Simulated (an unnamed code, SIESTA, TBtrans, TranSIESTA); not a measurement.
**Transport through Pd(111) with the stacking steps - - - -**

Which level of theory is enough for the transmission of Pd(111) with the stacking steps - - - -? The current runs along the third cell vector; the first and last atoms are layers of the leads.

Program: SIESTA 5.4.2, TranSIESTA 5.4.2, TBtrans 5.4.2 and the unnamed code. Level of theory: PBE, numerical atomic orbitals (DZP), PseudoDojo norm-conserving files converted to PSML; other levels are named step by step, in the first sound run; inputs show where later runs differ. Results are calculated unless marked as measured.

Most raw output is cut from this account.

In doubt: a PseudoDojo file used here is known to give poor structures and forces (steps 2, 3, 4, 6), which bears on pressures, cells, forces and phonons.

## (1) Set-up

The cell holds 17 atoms: 17 Pd. Cell: a = 2.786 Å, b = 2.786 Å, c = 38.671 Å, α = 90.0°, β = 90.0°, γ = 60.0°. Regions: left electrode layer, 3 atoms (3 Pd); scattering region, 11 atoms (11 Pd); right electrode layer, 3 atoms (3 Pd). The structure's axis is c.

As a file:

```xyz
17
Lattice="2.7860 0.0000 0.0000 1.3930 2.4127 0.0000 0.0000 0.0000 38.6709" Properties=species:S:1:pos:R:3 pbc="T T T"
Pd    0.0000    0.0000    1.1374
Pd    1.3930    0.8042    3.4121
Pd    2.7860    1.6085    5.6869
Pd    0.0000    0.0000    7.9617
Pd    1.3930    0.8042   10.2364
Pd    2.7860    1.6085   12.5112
Pd    1.3930    0.8042   14.7859
Pd    0.0000    0.0000   17.0607
Pd    2.7860    1.6085   19.3355
Pd    1.3930    0.8042   21.6102
Pd    2.7860    1.6085   23.8850
Pd    0.0000    0.0000   26.1597
Pd    1.3930    0.8042   28.4345
Pd    2.7860    1.6085   30.7093
Pd    0.0000    0.0000   32.9840
Pd    1.3930    0.8042   35.2588
Pd    2.7860    1.6085   37.5335
```

## (2) The electrode

The half-infinite leads enter through self-energies, which come from the Hamiltonian of one bulk principal layer. This run also gives the lead's Fermi level, to which the junction is matched.

Contents of ELEC.fdf:

```
SystemLabel ELEC
NumberOfAtoms 3
NumberOfSpecies 1
%block ChemicalSpeciesLabel
  1 46 Pd
%endblock ChemicalSpeciesLabel
LatticeConstant 1.0 Ang
%block LatticeVectors
  2.786001 0.000000 0.000000
  1.393000 2.412747 0.000000
  0.000000 0.000000 6.824280
%endblock LatticeVectors
AtomicCoordinatesFormat Ang
%block AtomicCoordinatesAndAtomicSpecies
  0.000000 0.000000 1.137380 1
  1.393000 0.804249 3.412140 1
  2.786001 1.608498 5.686900 1
%endblock AtomicCoordinatesAndAtomicSpecies
XC.Functional GGA
XC.Authors PBE
PAO.BasisSize DZP
PAO.EnergyShift 0.01 Ry
PAO.SplitNorm 0.15
Mesh.Cutoff 300 Ry
ElectronicTemperature 300 K
Spin non-polarized
MaxSCFIterations 200
SCF.MustConverge true
SCF.DM.Tolerance 0.0001
SCF.H.Tolerance 0.001 eV
SCF.Mixer.Method Pulay
SCF.Mixer.Weight 0.05
SCF.Mixer.History 10
WriteMullikenPop 1
%block kgrid.MonkhorstPack
  10 0 0 0.0
  0 10 0 0.0
  0 0 14 0.0
%endblock kgrid.MonkhorstPack
Diag.ParallelOverK true
TS.HS.Save true
TS.DE.Save true
```

The run is started by

```console
OMP_NUM_THREADS=1 mpirun -n 4 siesta ELEC.fdf > dzp.lead.out
```

Numbers from this step:

```
free energy                                    : -11057.6030 eV
Fermi energy                                   : -5.537 eV
orbitals                                       : 57
largest coupling past the next principal layer : 0 eV
```

SIESTA lists orbital radii in bohr. The longest on the lead's atoms, 7.50 bohr, is 3.97 Å, so two such orbitals overlap up to 7.94 Å; the nearest atoms of layers two apart are 9.24 Å apart. The projectors of the pseudopotentials let the Hamiltonian reach a little farther than the overlap.

A principal layer may touch only the next one. The stored Hamiltonian has no element past the next layer.

## (3) Self-consistent junction, 0 V, case PBE, DZP

This step: PBE, numerical atomic orbitals (DZP), PseudoDojo norm-conserving files converted to PSML; open system by non-equilibrium Green functions (TranSIESTA 5.4.2).

The scattering region is made self-consistent with the leads attached; the density comes from a contour in the complex plane, and the charge is free to flow in or out.

Contents of DEV.fdf:

```
SystemLabel DEV
NumberOfAtoms 17
NumberOfSpecies 1
%block ChemicalSpeciesLabel
  1 46 Pd
%endblock ChemicalSpeciesLabel
LatticeConstant 1.0 Ang
%block LatticeVectors
  2.786001 0.000000 0.000000
  1.393000 2.412747 0.000000
  0.000000 0.000000 38.670921
%endblock LatticeVectors
AtomicCoordinatesFormat Ang
%block AtomicCoordinatesAndAtomicSpecies
  0.000000 0.000000 1.137380 1
  1.393000 0.804249 3.412140 1
  2.786001 1.608498 5.686900 1
  0.000000 0.000000 7.961660 1
  1.393000 0.804249 10.236420 1
  2.786001 1.608498 12.511180 1
  1.393000 0.804249 14.785940 1
  0.000000 0.000000 17.060700 1
  2.786001 1.608498 19.335461 1
  1.393000 0.804249 21.610221 1
  2.786001 1.608498 23.884981 1
  0.000000 0.000000 26.159741 1
  1.393000 0.804249 28.434501 1
  2.786001 1.608498 30.709261 1
  0.000000 0.000000 32.984021 1
  1.393000 0.804249 35.258781 1
  2.786001 1.608498 37.533541 1
%endblock AtomicCoordinatesAndAtomicSpecies
XC.Functional GGA
XC.Authors PBE
PAO.BasisSize DZP
PAO.EnergyShift 0.01 Ry
PAO.SplitNorm 0.15
Mesh.Cutoff 300 Ry
ElectronicTemperature 300 K
Spin non-polarized
MaxSCFIterations 200
SCF.MustConverge true
SCF.DM.Tolerance 0.002
SCF.H.Tolerance 0.03 eV
TS.SCF.DM.Tolerance 0.0001
TS.SCF.H.Tolerance 2.205e-04 Ry
SCF.Mixer.Method Pulay
SCF.Mixer.Weight 0.05
SCF.Mixer.History 10
WriteMullikenPop 1
%block kgrid.MonkhorstPack
  10 0 0 0.0
  0 10 0 0.0
  0 0 2 0.0
%endblock kgrid.MonkhorstPack
%block TS.Elecs
  Left
  Right
%endblock TS.Elecs
%block TS.Elec.Left
  HS ELEC.TSHS
  DM-init bulk
  chemical-potential Left
  semi-inf-direction -A3
  electrode-position 1
  bulk true
  Eta 0.0001 eV
  Out-of-core true
  tbt.Out-of-core false
%endblock TS.Elec.Left
%block TS.Elec.Right
  HS ELEC.TSHS
  DM-init bulk
  chemical-potential Right
  semi-inf-direction +A3
  electrode-position end -1
  bulk true
  Eta 0.0001 eV
  Out-of-core true
  tbt.Out-of-core false
%endblock TS.Elec.Right
%block TS.ChemPots
  Left
  Right
%endblock TS.ChemPots
%block TS.ChemPot.Left
  mu V/2
  contour.eq
    begin
      C-Left
      T-Left
    end
%endblock TS.ChemPot.Left
%block TS.Contour.C-Left
  part circle
  from -110.0 eV + V/2 to -10 kT + V/2
  points 40
  method g-legendre
%endblock TS.Contour.C-Left
%block TS.Contour.T-Left
  part tail
  from prev to inf
  points 10
  method g-fermi
%endblock TS.Contour.T-Left
%block TS.ChemPot.Right
  mu -V/2
  contour.eq
    begin
      C-Right
      T-Right
    end
%endblock TS.ChemPot.Right
%block TS.Contour.C-Right
  part circle
  from -110.0 eV - V/2 to -10 kT - V/2
  points 40
  method g-legendre
%endblock TS.Contour.C-Right
%block TS.Contour.T-Right
  part tail
  from prev to inf
  points 10
  method g-fermi
%endblock TS.Contour.T-Right
TS.Elecs.Neglect.Principal true
TS.Contours.Eq.Pole 2.5 eV
%block TS.Contours.nEq
  neq
%endblock TS.Contours.nEq
%block TS.Contour.nEq.neq
  part line
  from -|V|/2 - 5 kT to |V|/2 + 5 kT
  delta 0.02 eV
  method mid-rule
%endblock TS.Contour.nEq.neq
Diag.ParallelOverK true
SaveElectrostaticPotential true
DM.UseSaveDM true
SolutionMethod transiesta
TS.Voltage 0 eV
TS.SCF.dQ.Converge false
TS.Contours.nEq.Eta 0.005 eV
```

The run is started by

```console
OMP_NUM_THREADS=1 mpirun -n 4 siesta DEV.fdf > dzp.scf0.out
```

This step gave:

```yaml
orbitals: 323
excess_charge_of_the_open_region: 8.14e-4 e
```

The open region is not held to a fixed charge; it ends 8.1e-4 electron over neutrality, which is small.

## (4) Transmission at zero bias, case PBE, DZP

This step: PBE, numerical atomic orbitals (DZP), PseudoDojo norm-conserving files converted to PSML; open system by non-equilibrium Green functions (TBtrans 5.4.2).

T(E) comes from the Green function of the saved Hamiltonian with both leads attached, energy by energy.

Contents of TBT.fdf:

```
TS.Voltage 0 eV
%block TBT.k
  18 0 0 0.0
  0 18 0 0.0
  0 0 1 0.0
%endblock TBT.k
%block TBT.Contour.line
  from -1.02 eV to 1.02 eV
  delta 0.04 eV
  method mid-rule
%endblock TBT.Contour.line
TBT.T.Bulk true
TBT.DOS.Gf true
TBT.T.Eig 0
TBT.Elecs.Eta 0.0001 eV
%include DEV.fdf
```

The run is started by

```console
OMP_NUM_THREADS=1 mpirun -n 4 tbtrans TBT.fdf > dzp.tbt0.out
```

This step gave:

- transmission at the Fermi level: 0.8410
- open channels of the lead: 1.390
- conductance: 0.8581 G₀
- conductance per area: 9.89e14 S/m²

One spin. The transmission by energy, zero at the Fermi level:

```
energy (eV)  transmission
     -1.000          1.36
     -0.920          1.29
     -0.800          1.36
     -0.720          1.49
     -0.600          1.57
     -0.520          1.56
     -0.440          1.55
     -0.320          1.55
     -0.280          1.67
     -0.240          1.67
     -0.160          1.45
     -0.040          1.05
      0.000         0.841
      0.040         0.731
      0.160         0.498
      0.240         0.446
      0.320         0.440
      0.440         0.449
      0.520         0.476
      0.600         0.505
      0.720         0.505
      0.800         0.506
      0.920         0.524
      1.000         0.536
```

At the mean Fermi level; k in fractions of b1, b2. Transmission by k, the first 40 of 164 rows:

```
      k1         k2    weight        t
 -0.4444   1.26e-17  0.006173    1.693
 -0.3889   1.55e-17  0.006173   0.9322
 -0.3333   3.09e-18  0.006173    1.998
 -0.2778   3.46e-18  0.006173    1.986
 -0.2222   6.31e-18  0.006173    1.839
 -0.1667   1.55e-18  0.006173    1.254
 -0.1111   3.15e-18  0.006173   0.9989
-0.05556   1.58e-18  0.006173   0.9837
       0          0  0.003086   0.9999
     0.5  -9.77e-18  0.003086   0.9309
 -0.4444    0.05556  0.006173   0.8757
 -0.3889    0.05556  0.006173   0.5996
 -0.3333    0.05556  0.006173   0.1946
 -0.2778    0.05556  0.006173    1.277
 -0.2222    0.05556  0.006173    0.873
 -0.1667    0.05556  0.006173   0.9435
 -0.1111    0.05556  0.006173   0.9956
-0.05556    0.05556  0.006173   0.9983
       0    0.05556  0.006173   0.9837
 0.05556    0.05556  0.006173   0.9837
  0.1111    0.05556  0.006173   0.9983
  0.1667    0.05556  0.006173   0.9957
  0.2222    0.05556  0.006173   0.9435
  0.2778    0.05556  0.006173    0.873
  0.3333    0.05556  0.006173    1.278
  0.3889    0.05556  0.006173   0.1965
  0.4444    0.05556  0.006173   0.5997
     0.5    0.05556  0.006173    0.878
 -0.4444     0.1111  0.006173   0.9298
 -0.3889     0.1111  0.006173   0.9748
 -0.3333     0.1111  0.006173   0.6698
 -0.2778     0.1111  0.006173  0.03001
 -0.2222     0.1111  0.006173   0.9855
 -0.1667     0.1111  0.006173   0.9808
 -0.1111     0.1111  0.006173   0.9725
-0.05556     0.1111  0.006173   0.9957
       0     0.1111  0.006173   0.9989
 0.05556     0.1111  0.006173   0.9983
  0.1111     0.1111  0.006173   0.9989
  0.1667     0.1111  0.006173   0.9956
```

Mulliken DOS an atom, one spin over height of the atomic layer and energy from the Fermi level.

Ten even steps from '0' (0.08 states/eV) to '9' (2.45 states/eV), each cell a mean:
```
00000000000
00000000000
00000000000
00000000000
00000000000
00000000000
00000000000
00000000000
10000000011
22212122222
44433344333
66899986666
66666666566
55555555555
44333334433
33333333333
23332333222
34433344333
33334333334
33332333333
32332333233
32233322333
```
Columns: height of the atomic layer (Å) from 7.96 to 30.7; rows upwards: energy from the Fermi level (eV) from -1 to 1.

One spin. Open channels of the lead against energy, zero at the Fermi level:

```
energy (eV)  open channels of the lead
     -1.000                       1.87
     -0.960                       1.83
     -0.880                       1.72
     -0.840                       1.73
     -0.800                       1.79
     -0.720                       1.91
     -0.680                       1.91
     -0.640                       1.89
     -0.560                       1.78
     -0.520                       1.74
     -0.440                       1.89
     -0.400                       1.87
     -0.360                       1.93
     -0.280                       1.96
     -0.240                       2.02
     -0.200                       2.04
     -0.120                       1.94
     -0.080                       1.81
     -0.040                       1.58
      0.000                       1.39
      0.040                       1.15
      0.080                       1.00
      0.120                      0.910
      0.200                      0.705
      0.240                      0.614
      0.280                      0.484
      0.360                      0.484
      0.400                      0.484
      0.440                      0.521
      0.520                      0.521
      0.560                      0.521
      0.640                      0.521
      0.680                      0.521
      0.720                      0.521
      0.800                      0.577
      0.840                      0.577
      0.880                      0.577
      0.960                      0.577
      1.000                      0.577
```

One spin; device region. Table of density of states, device by energy, zero at the Fermi level; read off at these points:

```
energy (eV)  density of states, device (states/eV)
     -1.000                                   9.33
     -0.960                                   8.64
     -0.880                                   8.34
     -0.840                                   9.87
     -0.800                                   8.64
     -0.720                                   10.2
     -0.680                                   10.9
     -0.640                                   14.1
     -0.560                                   9.15
     -0.520                                   7.88
     -0.440                                   9.79
     -0.400                                   10.7
     -0.360                                   10.9
     -0.280                                   11.8
     -0.240                                   14.6
     -0.200                                   17.9
     -0.120                                   16.5
     -0.080                                   16.8
     -0.040                                   27.6
      0.000                                   14.2
      0.040                                   11.5
      0.080                                   7.79
      0.120                                   7.74
      0.200                                   3.90
      0.240                                   2.68
      0.280                                   1.29
      0.360                                   1.40
      0.400                                   1.38
      0.440                                   2.21
      0.520                                   1.89
      0.560                                   1.41
      0.640                                  0.978
      0.680                                  0.911
      0.720                                  0.870
      0.800                                  0.922
      0.840                                  0.965
      0.880                                   1.00
      0.960                                  0.989
      1.000                                  0.966
```

The conductance is 0.858 G0. By hand: With G0 = 2e²/h = 77.48 µS, G = 0.858 × 77.48 µS = 66.5 µS, a resistance of 15.0 kΩ a cell. Per area that is a resistance of 0.00101 Ω µm², or 0.384 fΩ m² once the contact resistance of the lead's 1.383 channels (thermal mean) is taken off.

## (5) The same cell by plane waves

This step: PBE, plane waves with PAW; transmission by layers (unnamed code).

Plane waves have no basis tied to the atoms, so this run checks the orbital bases from outside. It uses PAW potentials and a periodic cell whose end atoms stand for the leads. Level: PBE, plane waves with PAW; transmission by layers.

Contents of input.yaml:

```yaml
crystal:
  lattice:
    - [2.7860007179, 0.0, 0.0]
    - [1.3930003589, 2.4127473966, 0.0]
    - [0.0, 0.0, 38.6709210303]
  atoms:
    - { symbol: Pd, position: [0.0, 0.0, 0.0294117647] }
    - { symbol: Pd, position: [0.333333333, 0.333333333, 0.0882352941] }
    - { symbol: Pd, position: [0.666666667, 0.666666667, 0.1470588235] }
    - { symbol: Pd, position: [0.0, 0.0, 0.2058823529] }
    - { symbol: Pd, position: [0.333333333, 0.333333333, 0.2647058824] }
    - { symbol: Pd, position: [0.666666667, 0.666666667, 0.3235294118] }
    - { symbol: Pd, position: [0.333333333, 0.333333333, 0.3823529412] }
    - { symbol: Pd, position: [0.0, 0.0, 0.4411764706] }
    - { symbol: Pd, position: [0.666666667, 0.666666667, 0.5] }
    - { symbol: Pd, position: [0.333333333, 0.333333333, 0.5588235294] }
    - { symbol: Pd, position: [0.666666667, 0.666666667, 0.6176470588] }
    - { symbol: Pd, position: [0.0, 0.0, 0.6764705882] }
    - { symbol: Pd, position: [0.333333333, 0.333333333, 0.7352941176] }
    - { symbol: Pd, position: [0.666666667, 0.666666667, 0.7941176471] }
    - { symbol: Pd, position: [0.0, 0.0, 0.8529411765] }
    - { symbol: Pd, position: [0.333333333, 0.333333333, 0.9117647059] }
    - { symbol: Pd, position: [0.666666667, 0.666666667, 0.9705882353] }
kpoints:
  mp_grid: { grid: [10, 10, 1] }
hamiltonian:
  xc: pbe
scf:
  occupations: { method: fermi_dirac, width: 0.05 }
output:
  transmission: { leads: [[0, 3]], e_range: [-1.0, 1.0], de: 0.04, kmesh: [18, 18] }
  write_potential: true
  write_density: true
  volumetric_format: npy
```

The run is started by

```console
dft run input.yaml --threads 4 --pin off --max-ram 8192MiB --backend cpu --events-out ev --progress --plain --runs-dir out
```

Run time: 44 s. Hardware: 4 threads; peak memory 1.3 GiB.

This step gave:

- free energy: -118538.6146 eV
- transmission at the Fermi level: 0.8714

One spin. Transmission against energy, zero at the Fermi level:

```
energy (eV)  transmission
     -1.000          1.28
     -0.920          1.27
     -0.880          1.26
     -0.800          1.37
     -0.720          1.46
     -0.640          1.53
     -0.600          1.56
     -0.520          1.49
     -0.440          1.52
     -0.360          1.55
     -0.320          1.66
     -0.280          1.72
     -0.240          1.69
     -0.160          1.41
     -0.120          1.12
     -0.040          1.04
      0.000         0.871
      0.040         0.741
      0.120         0.560
      0.160         0.531
      0.240         0.445
      0.320         0.444
      0.360         0.428
      0.440         0.457
      0.520         0.503
      0.600         0.504
      0.640         0.504
      0.720         0.507
      0.800         0.524
      0.880         0.532
      0.920         0.542
      1.000         0.567
```

One spin. The open channels of the lead by energy, zero at the Fermi level:

```
energy (eV)  open channels of the lead
     -1.000                       1.76
     -0.960                       1.72
     -0.880                       1.72
     -0.840                       1.80
     -0.800                       1.83
     -0.720                       1.91
     -0.680                       1.83
     -0.640                       1.87
     -0.560                       1.74
     -0.520                       1.74
     -0.440                       1.81
     -0.400                       1.91
     -0.360                       1.93
     -0.280                       1.96
     -0.240                       1.98
     -0.200                       2.13
     -0.120                       1.83
     -0.080                       1.83
     -0.040                       1.62
      0.000                       1.43
      0.040                       1.15
      0.080                      0.966
      0.120                      0.910
      0.200                      0.781
      0.240                      0.651
      0.280                      0.485
      0.360                      0.522
      0.400                      0.522
      0.440                      0.559
      0.520                      0.522
      0.560                      0.540
      0.640                      0.540
      0.680                      0.577
      0.720                      0.577
      0.800                      0.577
      0.840                      0.577
      0.880                      0.577
      0.960                      0.614
      1.000                      0.614
```

The transmission at the Fermi level is 0.871.

The transmission at the Fermi level comes to 0.871.

## (6) Self-consistent junction, 0 V, case basis SZ

This step: PBE, numerical atomic orbitals (SZ), PseudoDojo norm-conserving files converted to PSML; open system by non-equilibrium Green functions (TranSIESTA 5.4.2).

Changed here: basis SZ. A smaller basis is cheaper as a rule and a larger one more complete; the conductance shows what that is worth. The electrode was run again at this level first.

Changes to DEV.fdf since step 3:

```diff
@@ -34,3 +34,3 @@
 XC.Authors PBE
-PAO.BasisSize DZP
+PAO.BasisSize SZ
 PAO.EnergyShift 0.01 Ry
```

The run is started by

```console
OMP_NUM_THREADS=1 mpirun -n 4 siesta DEV.fdf > sz.scf0.out
```

The open region is not held to a fixed charge; it ends 2.5e-4 electron over neutrality, which is small.

[end of part 1 of 3]

[Logs are printed without paths, hosts, clocks, repeated set-up lines and the standing remarks that a program may print on its own settings, such as how far it seeks lower states.]

[Hosts, paths, dates, database ids (printed as entryN), source tags and the programs' standing remarks are cut or masked in the printed files.]
